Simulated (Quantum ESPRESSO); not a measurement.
# Complex bands of SrTiO3 (cubic perovskite type) under compression and tension, part 3 of 5

How does squeezing or stretching SrTiO3 (cubic perovskite type) change its quality as a tunnel barrier?

Quantum ESPRESSO 7.5; plane-wave DFT, PBE, GBRV ultrasoft pseudopotentials.

So far: The starting structure; SCF with pw.x, a = 3.704 Å; Complex band structure, a = 3.704 Å.

## (4) Ground state, a = 3.763 Å

The input, a1.scf.in:

```
&control
  prefix = 'a1.scf'
  outdir = './out'
  pseudo_dir = './pseudo'
  calculation = 'scf'
  tprnfor = .true.
/
&system
  ibrav = 0
  nat = 5
  ntyp = 3
  ecutwfc = 40
  ecutrho = 200
  occupations = 'fixed'
  nbnd = 24
/
&electrons
  conv_thr = 1e-09
  mixing_beta = 0.6
  electron_maxstep = 120
/
ATOMIC_SPECIES
  Sr  87.6200  sr_pbe_v1.uspp.F.UPF
  O   15.9990  o_pbe_v1.2.uspp.F.UPF
  Ti  47.8670  ti_pbe_v1.4.uspp.F.UPF
CELL_PARAMETERS angstrom
  3.76300000000000 0.00000000000000 0.00000000000000
  0.00000000000000 3.76300000000000 0.00000000000000
  0.00000000000000 0.00000000000000 3.76300000000000
ATOMIC_POSITIONS crystal
  Sr  0.000000000000 0.000000000000 0.000000000000
  O   0.500000000000 0.500000000000 0.000000000000
  Ti  0.500000000000 0.500000000000 0.500000000000
  O   0.500000000000 0.000000000000 0.500000000000
  O   0.000000000000 0.500000000000 0.500000000000
K_POINTS automatic
  6 6 6 0 0 0
```

Run with:

```bash
> OMP_NUM_THREADS=1 mpirun -n 4 pw.x -nk 4 -in a1.scf.in > a1.scf.out
```

Log:

```text
[banner, memory and clock lines left out]
Program PWSCF v.7.5 starts
[...]
Message from routine setup:
[...]
number of electrons       =        40.00
     number of Kohn-Sham states=           24
     kinetic-energy cutoff     =      40.0000  Ry
     charge density cutoff     =     200.0000  Ry
[...]
number of k points=    20
[...]
Dense  grid:    17077 G-vectors     FFT dimensions: (  36,  36,  36)
[...]
negative rho (up, down):  6.481E-02 0.000E+00
     Starting wfcs are   35 randomized atomic wfcs
[...]
negative rho (up, down):  6.391E-02 0.000E+00
[...]
estimated scf accuracy    <       0.95273054 Ry
[...]
negative rho (up, down):  6.421E-02 0.000E+00
[...]
estimated scf accuracy    <       2.70779012 Ry
[...]
negative rho (up, down):  6.536E-02 0.000E+00
[...]
estimated scf accuracy    <       0.14415517 Ry
[...]
negative rho (up, down):  6.614E-02 0.000E+00
[...]
estimated scf accuracy    <       0.02666189 Ry
[...]
negative rho (up, down):  6.620E-02 0.000E+00
[...]
estimated scf accuracy    <       0.00099776 Ry
[...]
negative rho (up, down):  6.614E-02 0.000E+00
[...]
estimated scf accuracy    <       0.00006703 Ry
[...]
negative rho (up, down):  6.614E-02 0.000E+00
[...]
estimated scf accuracy    <       0.00002041 Ry
[...]
negative rho (up, down):  6.614E-02 0.000E+00
[...]
estimated scf accuracy    <       0.00000036 Ry
[...]
negative rho (up, down):  6.614E-02 0.000E+00
[...]
estimated scf accuracy    <       0.00000013 Ry
[...]
negative rho (up, down):  6.613E-02 0.000E+00
[...]
estimated scf accuracy    <       0.00000004 Ry
[...]
negative rho (up, down):  6.613E-02 0.000E+00
[...]
highest occupied, lowest unoccupied level (ev):    11.7190   13.8072
!    total energy              =    -286.96396122 Ry
     estimated scf accuracy    <          1.4E-10 Ry
[...]
one-electron contribution =     -65.41240220 Ry
     hartree contribution      =      57.85781247 Ry
     xc contribution           =     -58.88345203 Ry
     ewald contribution        =    -220.52591946 Ry
     convergence has been achieved in  11 iterations
     negative rho (up, down):  6.613E-02 0.000E+00
[...]
Total force =     0.000000     Total SCF correction =     0.000000
[...]
```

The job ended after 7.8 s (4 MPI ranks of Intel Xeon at 2.70GHz, shared host; peak memory 0.31 GiB).

This step gave:

| Item | Value |
| --- | --- |
| free energy | -3904.3436 eV |
| valence top, on the run's zero | 11.72 eV |
| conduction bottom, on the run's zero | 13.81 eV |
| gap by band count | 2.088 eV |

## (5) Complex bands with pwcond.x, a = 3.763 Å

The input, a1.cbs.in:

```
&inputcond
  outdir = './out'
  prefixl = 'a1.scf'
  band_file = 'a1.cbs'
  ikind = 0
  ewind = 4.0
  epsproj = 1e-05
  nz1 = 7
  energy0 = 4.5
  denergy = -0.1
/
3
  0.00000000 0.00000000 1.00000000
  0.50000000 0.00000000 1.00000000
  0.50000000 0.50000000 1.00000000
56
```

Run with:

```bash
> OMP_NUM_THREADS=1 mpirun -n 4 pwcond.x -in a1.cbs.in > a1.cbs.out
```

Log:

```text
[banner, memory and clock lines left out]
Program PWCOND v.7.5 starts
[citation notice left out]

[...]
./out/a1.scf.save/

[...]
negative rho (up, down):  6.613E-02 0.000E+00
     Reading collected, re-writing distributed wavefunctions

===== INPUT FILE containing the left lead =====

     GEOMETRY:

     lattice parameter (alat)  =       7.1110  a.u.
     the volume                =     359.5831 (a.u.)^3
     the cross section         =      50.5669 (a.u.)^2
     l of the unit cell        =       1.0000 (alat)
[...]
Right moving states:
   k1(2pi/a)   k2(2pi/a)   E-Ef (eV)
   0.2211073  -0.0000000  -0.9000000
   0.2211073  -0.0000000  -0.9000000
 Left moving states:
   k1(2pi/a)   k2(2pi/a)   E-Ef (eV)
  -0.2211074  -0.0000000  -0.9000000
  -0.2211074  -0.0000000  -0.9000000

---  E-Ef =   -1.0000000  k =    0.5000000   0.5000000
---  ie =         56  ik =          3
 Nchannels of the left tip =            2
 Right moving states:
   k1(2pi/a)   k2(2pi/a)   E-Ef (eV)
   0.2012908  -0.0000000  -1.0000000
   0.2012908  -0.0000000  -1.0000000
 Left moving states:
   k1(2pi/a)   k2(2pi/a)   E-Ef (eV)
  -0.2012908  -0.0000000  -1.0000000
  -0.2012908  -0.0000000  -1.0000000

[...]
```

Wall time 2.7 min (4 MPI ranks); peak memory 0.3 GiB; 11 min of CPU time.

Numbers from this step:

```
peak of the smallest κ at the zone centre : 0.249 Å⁻¹
peak of the smallest κ at (1/2, 0)        : 0.29 Å⁻¹
peak of the smallest κ at (1/2, 1/2)      : 0.355 Å⁻¹
```

## (6) Self-consistent run, a = 3.822 Å

a2.scf.in, as its differences from the input of step 4:

```diff
@@ -1,3 +1,3 @@
 &control
-  prefix = 'a1.scf'
+  prefix = 'a2.scf'
   outdir = './out'
@@ -26,5 +26,5 @@
 CELL_PARAMETERS angstrom
-  3.76300000000000 0.00000000000000 0.00000000000000
-  0.00000000000000 3.76300000000000 0.00000000000000
-  0.00000000000000 0.00000000000000 3.76300000000000
+  3.82200000000000 0.00000000000000 0.00000000000000
+  0.00000000000000 3.82200000000000 0.00000000000000
+  0.00000000000000 0.00000000000000 3.82200000000000
 ATOMIC_POSITIONS crystal
```

Run with:

```bash
> OMP_NUM_THREADS=1 mpirun -n 4 pw.x -nk 4 -in a2.scf.in > a2.scf.out
```

Log:

```text
[banner, memory and clock lines left out]
Program PWSCF v.7.5 starts
[...]
Message from routine setup:
[...]
number of electrons       =        40.00
     number of Kohn-Sham states=           24
     kinetic-energy cutoff     =      40.0000  Ry
     charge density cutoff     =     200.0000  Ry
[...]
number of k points=    20
[...]
Dense  grid:    17941 G-vectors     FFT dimensions: (  36,  36,  36)
[...]
negative rho (up, down):  6.448E-02 0.000E+00
     Starting wfcs are   35 randomized atomic wfcs
[...]
negative rho (up, down):  6.357E-02 0.000E+00
[...]
estimated scf accuracy    <       0.95308394 Ry
[...]
negative rho (up, down):  6.376E-02 0.000E+00
[...]
estimated scf accuracy    <       3.44300034 Ry
[...]
negative rho (up, down):  6.494E-02 0.000E+00
[...]
estimated scf accuracy    <       0.16124548 Ry
[...]
negative rho (up, down):  6.573E-02 0.000E+00
[...]
estimated scf accuracy    <       0.03584705 Ry
[...]
negative rho (up, down):  6.584E-02 0.000E+00
[...]
estimated scf accuracy    <       0.00042743 Ry
[...]
negative rho (up, down):  6.579E-02 0.000E+00
[...]
estimated scf accuracy    <       0.00013659 Ry
[...]
negative rho (up, down):  6.578E-02 0.000E+00
[...]
estimated scf accuracy    <       0.00000293 Ry
[...]
negative rho (up, down):  6.578E-02 0.000E+00
[...]
estimated scf accuracy    <       0.00000125 Ry
[...]
negative rho (up, down):  6.578E-02 0.000E+00
[...]
estimated scf accuracy    <       0.00000005 Ry
[...]
negative rho (up, down):  6.577E-02 0.000E+00
[...]
estimated scf accuracy    <       0.00000001 Ry
[...]
negative rho (up, down):  6.577E-02 0.000E+00
[...]
estimated scf accuracy    <          1.2E-09 Ry
[...]
negative rho (up, down):  6.577E-02 0.000E+00
[...]
highest occupied, lowest unoccupied level (ev):    11.0019   13.0092
!    total energy              =    -286.99293620 Ry
     estimated scf accuracy    <          2.0E-10 Ry
[...]
one-electron contribution =     -70.27371703 Ry
     hartree contribution      =      59.11633457 Ry
     xc contribution           =     -58.71388055 Ry
     ewald contribution        =    -217.12167319 Ry
     convergence has been achieved in  12 iterations
     negative rho (up, down):  6.577E-02 0.000E+00
[...]
Total force =     0.000000     Total SCF correction =     0.000000
[...]
```

It took 7.4 s on 4 MPI ranks; peak memory 0.31 GiB.

Read from the output:

- free energy: -3904.7378 eV
- valence top, on the run's zero: 11.00 eV
- conduction bottom, on the run's zero: 13.01 eV
- gap by band count: 2.007 eV

The run needed 12 iterations to bring the estimated error under 1e-09 Ry.

## (7) Complex bands with pwcond.x, a = 3.822 Å

a2.cbs.in, as its differences from the input of step 5:

```diff
@@ -2,4 +2,4 @@
   outdir = './out'
-  prefixl = 'a1.scf'
-  band_file = 'a1.cbs'
+  prefixl = 'a2.scf'
+  band_file = 'a2.cbs'
   ikind = 0
```

Run with:

```bash
> OMP_NUM_THREADS=1 mpirun -n 4 pwcond.x -in a2.cbs.in > a2.cbs.out
```

Log:

```text
[banner, memory and clock lines left out]
Program PWCOND v.7.5 starts
[citation notice left out]

[...]
./out/a2.scf.save/

[...]
negative rho (up, down):  6.577E-02 0.000E+00
     Reading collected, re-writing distributed wavefunctions

===== INPUT FILE containing the left lead =====

     GEOMETRY:

     lattice parameter (alat)  =       7.2225  a.u.
     the volume                =     376.7633 (a.u.)^3
     the cross section         =      52.1650 (a.u.)^2
     l of the unit cell        =       1.0000 (alat)
[...]
Right moving states:
   k1(2pi/a)   k2(2pi/a)   E-Ef (eV)
   0.2126601  -0.0000000  -0.9000000
   0.2126601  -0.0000000  -0.9000000
 Left moving states:
   k1(2pi/a)   k2(2pi/a)   E-Ef (eV)
  -0.2126602  -0.0000000  -0.9000000
  -0.2126602  -0.0000000  -0.9000000

---  E-Ef =   -1.0000000  k =    0.5000000   0.5000000
---  ie =         56  ik =          3
 Nchannels of the left tip =            2
 Right moving states:
   k1(2pi/a)   k2(2pi/a)   E-Ef (eV)
   0.1923288  -0.0000000  -1.0000000
   0.1923288  -0.0000000  -1.0000000
 Left moving states:
   k1(2pi/a)   k2(2pi/a)   E-Ef (eV)
  -0.1923289  -0.0000000  -1.0000000
  -0.1923289  -0.0000000  -1.0000000

[...]
```

The job ended after 2.8 min (4 MPI ranks; peak memory 0.31 GiB).

This step gave:

```
peak of the smallest κ at the zone centre : 0.25 Å⁻¹
energy of the peak at the zone centre     : 1 eV
peak of the smallest κ at (1/2, 0)        : 0.289 Å⁻¹
peak of the smallest κ at (1/2, 1/2)      : 0.349 Å⁻¹
```

## (8) SCF with pw.x, a = 3.881 Å

a3.scf.in, as its differences from the input of step 6:

```diff
@@ -1,3 +1,3 @@
 &control
-  prefix = 'a2.scf'
+  prefix = 'a3.scf'
   outdir = './out'
@@ -26,5 +26,5 @@
 CELL_PARAMETERS angstrom
-  3.82200000000000 0.00000000000000 0.00000000000000
-  0.00000000000000 3.82200000000000 0.00000000000000
-  0.00000000000000 0.00000000000000 3.82200000000000
+  3.88100000000000 0.00000000000000 0.00000000000000
+  0.00000000000000 3.88100000000000 0.00000000000000
+  0.00000000000000 0.00000000000000 3.88100000000000
 ATOMIC_POSITIONS crystal
```

Run with:

```bash
> OMP_NUM_THREADS=1 mpirun -n 4 pw.x -nk 4 -in a3.scf.in > a3.scf.out
```

Log:

```text
[banner, memory and clock lines left out]
Program PWSCF v.7.5 starts
[...]
Message from routine setup:
[...]
number of electrons       =        40.00
     number of Kohn-Sham states=           24
     kinetic-energy cutoff     =      40.0000  Ry
     charge density cutoff     =     200.0000  Ry
[...]
number of k points=    20
[...]
Dense  grid:    18853 G-vectors     FFT dimensions: (  36,  36,  36)
[...]
negative rho (up, down):  6.387E-02 0.000E+00
     Starting wfcs are   35 randomized atomic wfcs
[...]
negative rho (up, down):  6.299E-02 0.000E+00
[...]
estimated scf accuracy    <       0.95693880 Ry
[...]
negative rho (up, down):  6.308E-02 0.000E+00
[...]
estimated scf accuracy    <       4.37972228 Ry
[...]
negative rho (up, down):  6.427E-02 0.000E+00
[...]
estimated scf accuracy    <       0.18290734 Ry
[...]
negative rho (up, down):  6.509E-02 0.000E+00
[...]
estimated scf accuracy    <       0.04648420 Ry
[...]
negative rho (up, down):  6.523E-02 0.000E+00
[...]
estimated scf accuracy    <       0.00025646 Ry
[...]
negative rho (up, down):  6.519E-02 0.000E+00
[...]
estimated scf accuracy    <       0.00019985 Ry
[...]
negative rho (up, down):  6.518E-02 0.000E+00
[...]
estimated scf accuracy    <       0.00000156 Ry
[...]
negative rho (up, down):  6.518E-02 0.000E+00
[...]
estimated scf accuracy    <       0.00000659 Ry
[...]
negative rho (up, down):  6.517E-02 0.000E+00
[...]
estimated scf accuracy    <       0.00000019 Ry
[...]
negative rho (up, down):  6.517E-02 0.000E+00
[...]
estimated scf accuracy    <       0.00000001 Ry
[...]
negative rho (up, down):  6.517E-02 0.000E+00
[...]
highest occupied, lowest unoccupied level (ev):    10.3262   12.2485
!    total energy              =    -287.00895803 Ry
     estimated scf accuracy    <          3.5E-10 Ry
[...]
one-electron contribution =     -75.01045323 Ry
     hartree contribution      =      60.37859515 Ry
     xc contribution           =     -58.55616850 Ry
     ewald contribution        =    -213.82093144 Ry
     convergence has been achieved in  11 iterations
     negative rho (up, down):  6.517E-02 0.000E+00
[...]
Total force =     0.000000     Total SCF correction =     0.000000
[...]
```

Wall time 7.1 s (4 MPI ranks); peak memory 0.32 GiB.

Numbers from this step:

* free energy: -3904.9558 eV
* valence top, on the run's zero: 10.33 eV
* conduction bottom, on the run's zero: 12.25 eV
* gap by band count: 1.922 eV

## (9) Complex bands with pwcond.x, a = 3.881 Å

a3.cbs.in, as its differences from the input of step 7:

```diff
@@ -2,4 +2,4 @@
   outdir = './out'
-  prefixl = 'a2.scf'
-  band_file = 'a2.cbs'
+  prefixl = 'a3.scf'
+  band_file = 'a3.cbs'
   ikind = 0
```

Run with:

```bash
> OMP_NUM_THREADS=1 mpirun -n 4 pwcond.x -in a3.cbs.in > a3.cbs.out
```

Log:

```text
[banner, memory and clock lines left out]
Program PWCOND v.7.5 starts
[citation notice left out]

[...]
./out/a3.scf.save/

[...]
negative rho (up, down):  6.517E-02 0.000E+00
     Reading collected, re-writing distributed wavefunctions

===== INPUT FILE containing the left lead =====

     GEOMETRY:

     lattice parameter (alat)  =       7.3340  a.u.
     the volume                =     394.4823 (a.u.)^3
     the cross section         =      53.7880 (a.u.)^2
     l of the unit cell        =       1.0000 (alat)
[...]
Right moving states:
   k1(2pi/a)   k2(2pi/a)   E-Ef (eV)
   0.2039271  -0.0000000  -0.9000000
   0.2039271  -0.0000000  -0.9000000
 Left moving states:
   k1(2pi/a)   k2(2pi/a)   E-Ef (eV)
  -0.2039264  -0.0000000  -0.9000000
  -0.2039264  -0.0000000  -0.9000000

---  E-Ef =   -1.0000000  k =    0.5000000   0.5000000
---  ie =         56  ik =          3
 Nchannels of the left tip =            2
 Right moving states:
   k1(2pi/a)   k2(2pi/a)   E-Ef (eV)
   0.1830257  -0.0000000  -1.0000000
   0.1830257  -0.0000000  -1.0000000
 Left moving states:
   k1(2pi/a)   k2(2pi/a)   E-Ef (eV)
  -0.1830249  -0.0000000  -1.0000000
  -0.1830249  -0.0000000  -1.0000000

[...]
```

It took 2.9 min on 4 MPI ranks; peak memory 0.31 GiB; 11 min of CPU time.

Read from the output:

| Property | Result |
| --- | --- |
| peak of the smallest κ at (1/2, 0) | 0.288 Å⁻¹ |
| peak of the smallest κ at (1/2, 1/2) | 0.344 Å⁻¹ |

## (10) Ground state, a = 3.94 Å

a4.scf.in, as its differences from the input of step 8:

```diff
@@ -1,3 +1,3 @@
 &control
-  prefix = 'a3.scf'
+  prefix = 'a4.scf'
   outdir = './out'
@@ -26,5 +26,5 @@
 CELL_PARAMETERS angstrom
-  3.88100000000000 0.00000000000000 0.00000000000000
-  0.00000000000000 3.88100000000000 0.00000000000000
-  0.00000000000000 0.00000000000000 3.88100000000000
+  3.94000000000000 0.00000000000000 0.00000000000000
+  0.00000000000000 3.94000000000000 0.00000000000000
+  0.00000000000000 0.00000000000000 3.94000000000000
 ATOMIC_POSITIONS crystal
```

Run with:

```bash
> OMP_NUM_THREADS=1 mpirun -n 4 pw.x -nk 4 -in a4.scf.in > a4.scf.out
```

Log:

```text
[banner, memory and clock lines left out]
Program PWSCF v.7.5 starts
[...]
Message from routine setup:
[...]
number of electrons       =        40.00
     number of Kohn-Sham states=           24
     kinetic-energy cutoff     =      40.0000  Ry
     charge density cutoff     =     200.0000  Ry
[...]
number of k points=    20
[...]
Dense  grid:    19597 G-vectors     FFT dimensions: (  36,  36,  36)
[...]
negative rho (up, down):  6.337E-02 0.000E+00
     Starting wfcs are   35 randomized atomic wfcs
[...]
negative rho (up, down):  6.214E-02 0.000E+00
[...]
estimated scf accuracy    <       0.96507819 Ry
[...]
negative rho (up, down):  6.213E-02 0.000E+00
[...]
estimated scf accuracy    <       5.67248835 Ry
[...]
negative rho (up, down):  6.335E-02 0.000E+00
[...]
estimated scf accuracy    <       0.20476015 Ry
[...]
negative rho (up, down):  6.418E-02 0.000E+00
[...]
estimated scf accuracy    <       0.06060325 Ry
[...]
negative rho (up, down):  6.435E-02 0.000E+00
[...]
estimated scf accuracy    <       0.00076080 Ry
[...]
negative rho (up, down):  6.432E-02 0.000E+00
[...]
estimated scf accuracy    <       0.00028234 Ry
[...]
negative rho (up, down):  6.431E-02 0.000E+00
[...]
estimated scf accuracy    <       0.00000186 Ry
[...]
negative rho (up, down):  6.431E-02 0.000E+00
[...]
estimated scf accuracy    <       0.00001065 Ry
[...]
negative rho (up, down):  6.431E-02 0.000E+00
[...]
estimated scf accuracy    <       0.00000009 Ry
[...]
negative rho (up, down):  6.431E-02 0.000E+00
[...]
estimated scf accuracy    <       0.00000002 Ry
[...]
negative rho (up, down):  6.431E-02 0.000E+00
[...]
estimated scf accuracy    <          1.1E-09 Ry
[...]
negative rho (up, down):  6.431E-02 0.000E+00
[...]
highest occupied, lowest unoccupied level (ev):     9.6892   11.5242
!    total energy              =    -287.01381892 Ry
     estimated scf accuracy    <          2.2E-10 Ry
[...]
one-electron contribution =     -79.62888130 Ry
     hartree contribution      =      61.64358749 Ry
     xc contribution           =     -58.40948071 Ry
     ewald contribution        =    -210.61904440 Ry
     convergence has been achieved in  12 iterations
     negative rho (up, down):  6.431E-02 0.000E+00
[...]
Total force =     0.000000     Total SCF correction =     0.000000
[...]
```

Elapsed: 6.7 s, on 4 MPI ranks; peak memory 0.32 GiB; 25 s of CPU time.

This step gave:

| Item | Value |
| --- | --- |
| free energy | -3905.0219 eV |
| valence top, on the run's zero | 9.689 eV |
| conduction bottom, on the run's zero | 11.52 eV |
| gap by band count | 1.835 eV |

## (11) Complex band structure, a = 3.94 Å

a4.cbs.in, as its differences from the input of step 9:

```diff
@@ -2,4 +2,4 @@
   outdir = './out'
-  prefixl = 'a3.scf'
-  band_file = 'a3.cbs'
+  prefixl = 'a4.scf'
+  band_file = 'a4.cbs'
   ikind = 0
```

Run with:

```bash
> OMP_NUM_THREADS=1 mpirun -n 4 pwcond.x -in a4.cbs.in > a4.cbs.out
```

Log:

```text
[banner, memory and clock lines left out]
Program PWCOND v.7.5 starts
[citation notice left out]

[...]
./out/a4.scf.save/

[...]
negative rho (up, down):  6.431E-02 0.000E+00
     Reading collected, re-writing distributed wavefunctions

===== INPUT FILE containing the left lead =====

     GEOMETRY:

     lattice parameter (alat)  =       7.4455  a.u.
     the volume                =     412.7483 (a.u.)^3
     the cross section         =      55.4358 (a.u.)^2
     l of the unit cell        =       1.0000 (alat)
[...]
Right moving states:
   k1(2pi/a)   k2(2pi/a)   E-Ef (eV)
   0.1948637  -0.0000000  -0.9000000
   0.1948637  -0.0000000  -0.9000000
 Left moving states:
   k1(2pi/a)   k2(2pi/a)   E-Ef (eV)
  -0.1948637  -0.0000000  -0.9000000
  -0.1948637  -0.0000000  -0.9000000

---  E-Ef =   -1.0000000  k =    0.5000000   0.5000000
---  ie =         56  ik =          3
 Nchannels of the left tip =            2
 Right moving states:
   k1(2pi/a)   k2(2pi/a)   E-Ef (eV)
   0.1733463  -0.0000000  -1.0000000
   0.1733463  -0.0000000  -1.0000000
 Left moving states:
   k1(2pi/a)   k2(2pi/a)   E-Ef (eV)
  -0.1733464  -0.0000000  -1.0000000
  -0.1733464  -0.0000000  -1.0000000

[...]
```

Elapsed: 2.8 min, on 4 MPI ranks; peak memory 0.31 GiB.

Read from the output:

```
peak of the smallest κ at the zone centre : 0.245 Å⁻¹
energy of the peak at the zone centre     : 0.9 eV
peak of the smallest κ at (1/2, 0)        : 0.285 Å⁻¹
peak of the smallest κ at (1/2, 1/2)      : 0.337 Å⁻¹
```

K across = (0, 0) in the cell's reciprocal vectors; values within 0.0025 1/Å of each other count once, columns are sorted by size at each energy, a dash where no further value was kept. The Im kz of the slowest decaying states by energy, zero at the highest filled level of the SCF mesh:

```csv
energy (eV),decay 1 (Å⁻¹),decay 2 (Å⁻¹),decay 3 (Å⁻¹)
-1.00,0.149,0.185,0.486
-0.80,0.239,0.28,0.325
-0.60,0.315,0.338,0.514
-0.40,0.379,0.406,0.524
-0.20,0.107,0.183,0.41
-0.10,0.133,0.215,0.423
0.00,0.154,0.235,0.435
0.10,0.171,0.248,0.445
0.30,0.197,0.262,0.462
0.50,0.217,0.266,0.475
0.70,0.233,0.263,0.485
0.90,0.245,0.253,0.493
1.10,0.236,0.255,0.499
1.30,0.211,0.262,0.502
1.50,0.175,0.266,0.504
1.70,0.116,0.269,0.442
1.80,0.062,0.244,0.27
2.00,0.129,0.27,0.501
2.20,0.268,0.486,0.497
2.40,0.264,0.492,0.526
2.60,0.259,0.485,0.518
2.80,0.251,0.477,0.508
3.00,0.24,0.467,0.497
3.20,0.226,0.455,0.485
3.40,0.209,0.442,0.471
3.60,0.186,0.427,0.456
3.70,0.07,0.171,0.418
3.90,0.134,0.191,0.398
4.10,0.07,0.256,0.366
4.30,0.305,0.365,0.384
4.50,0.332,0.345,0.355
```

(Continued in part 4 of 5.)

[Logs are printed without paths, hosts, clocks, repeated set-up lines and the standing remarks that a program may print on its own settings, such as how far it seeks lower states.]

[Hosts, paths, dates, database ids (printed as entryN), source tags and the programs' standing remarks are cut or masked in the printed files.]

[Maps of the electrostatic potential energy from the unnamed code leave out the sawtooth potential of an applied field or a dipole correction, so their vacuum need not be flat; planar profiles and work functions include it.]
